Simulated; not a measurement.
**Simulated STM of Ag(331)**

The cell holds 10 atoms: 10 Ag. Cell: a = 2.892 Å, b = 6.467 Å, c = 25.445 Å, α = 90.0°, β = 90.0°, γ = 102.9°. Vacuum lies along c.

```
method                                                              : plane-wave DFT, PBE-D3(BJ), built-in PAW; Tersoff-Hamann images (and 1 further level or step)
program                                                             : unnamed code
settings of one run                                                 : cutoff 420 eV, 22×10×1 k-mesh, Fermi-Dirac occupations, smearing width 0.05 eV, surface Ag(331), biases (-0.1, -0.5, -1, 0.1, 0.5, 1) V, heights (3, 5) Å, PAW set soft 2
cost                                                                : 4 runs, 7.1 min in all on 4 threads of Arm Neoverse V1, shared host (the runs of this entry)
notes                                                               : The program’s warnings: xc potential rough in thin density. Windows of 0.1 eV or less hold few states of the mesh, so their images are sensitive to sampling. The in-plane cell was held at the value typed in, not relaxed. Spin-orbit coupling is left out, which matters for the bands of elements this heavy.
work function                                                       : 4.27 eV
filled states, sample bias -0.1 V, setpoint the mean density at 3 Å : corrugation 0.82 Å, highest over Ag
filled states, sample bias -0.1 V, setpoint the mean density at 5 Å : corrugation 0.52 Å, highest over Ag
filled states, sample bias -0.5 V, setpoint the mean density at 3 Å : corrugation 0.75 Å, highest over Ag
filled states, sample bias -0.5 V, setpoint the mean density at 5 Å : corrugation 0.45 Å, highest over Ag
filled states, sample bias -1 V, setpoint the mean density at 3 Å   : corrugation 0.76 Å, highest over Ag
filled states, sample bias -1 V, setpoint the mean density at 5 Å   : corrugation 0.42 Å, highest over Ag
empty states, sample bias +0.1 V, setpoint the mean density at 3 Å  : corrugation 0.65 Å, highest over Ag
empty states, sample bias +0.1 V, setpoint the mean density at 5 Å  : corrugation 0.32 Å, highest over Ag
empty states, sample bias +0.5 V, setpoint the mean density at 3 Å  : corrugation 0.62 Å, highest over Ag
empty states, sample bias +0.5 V, setpoint the mean density at 5 Å  : corrugation 0.36 Å, highest over Ag
empty states, sample bias +1 V, setpoint the mean density at 3 Å    : corrugation 0.83 Å, highest over Ag
empty states, sample bias +1 V, setpoint the mean density at 5 Å    : corrugation 0.45 Å, highest over Ag
```

The bright spots lie over Ag in the filled states and over Ag in the empty states, with corrugations from 0.32 to 0.83 Å. Between 3 and 5 Å the density falls as exp(−2κz) with κ from 0.99 to 1.15 Å⁻¹, so the current drops by a factor of 7.3 to 9.9 per ångström.

[Logs are printed without paths, hosts, clocks, repeated set-up lines and the standing remarks that a program may print on its own settings, such as how far it seeks lower states.]

[Hosts, paths, dates, database ids (printed as entryN), source tags and the programs' standing remarks are cut or masked in the printed files.]
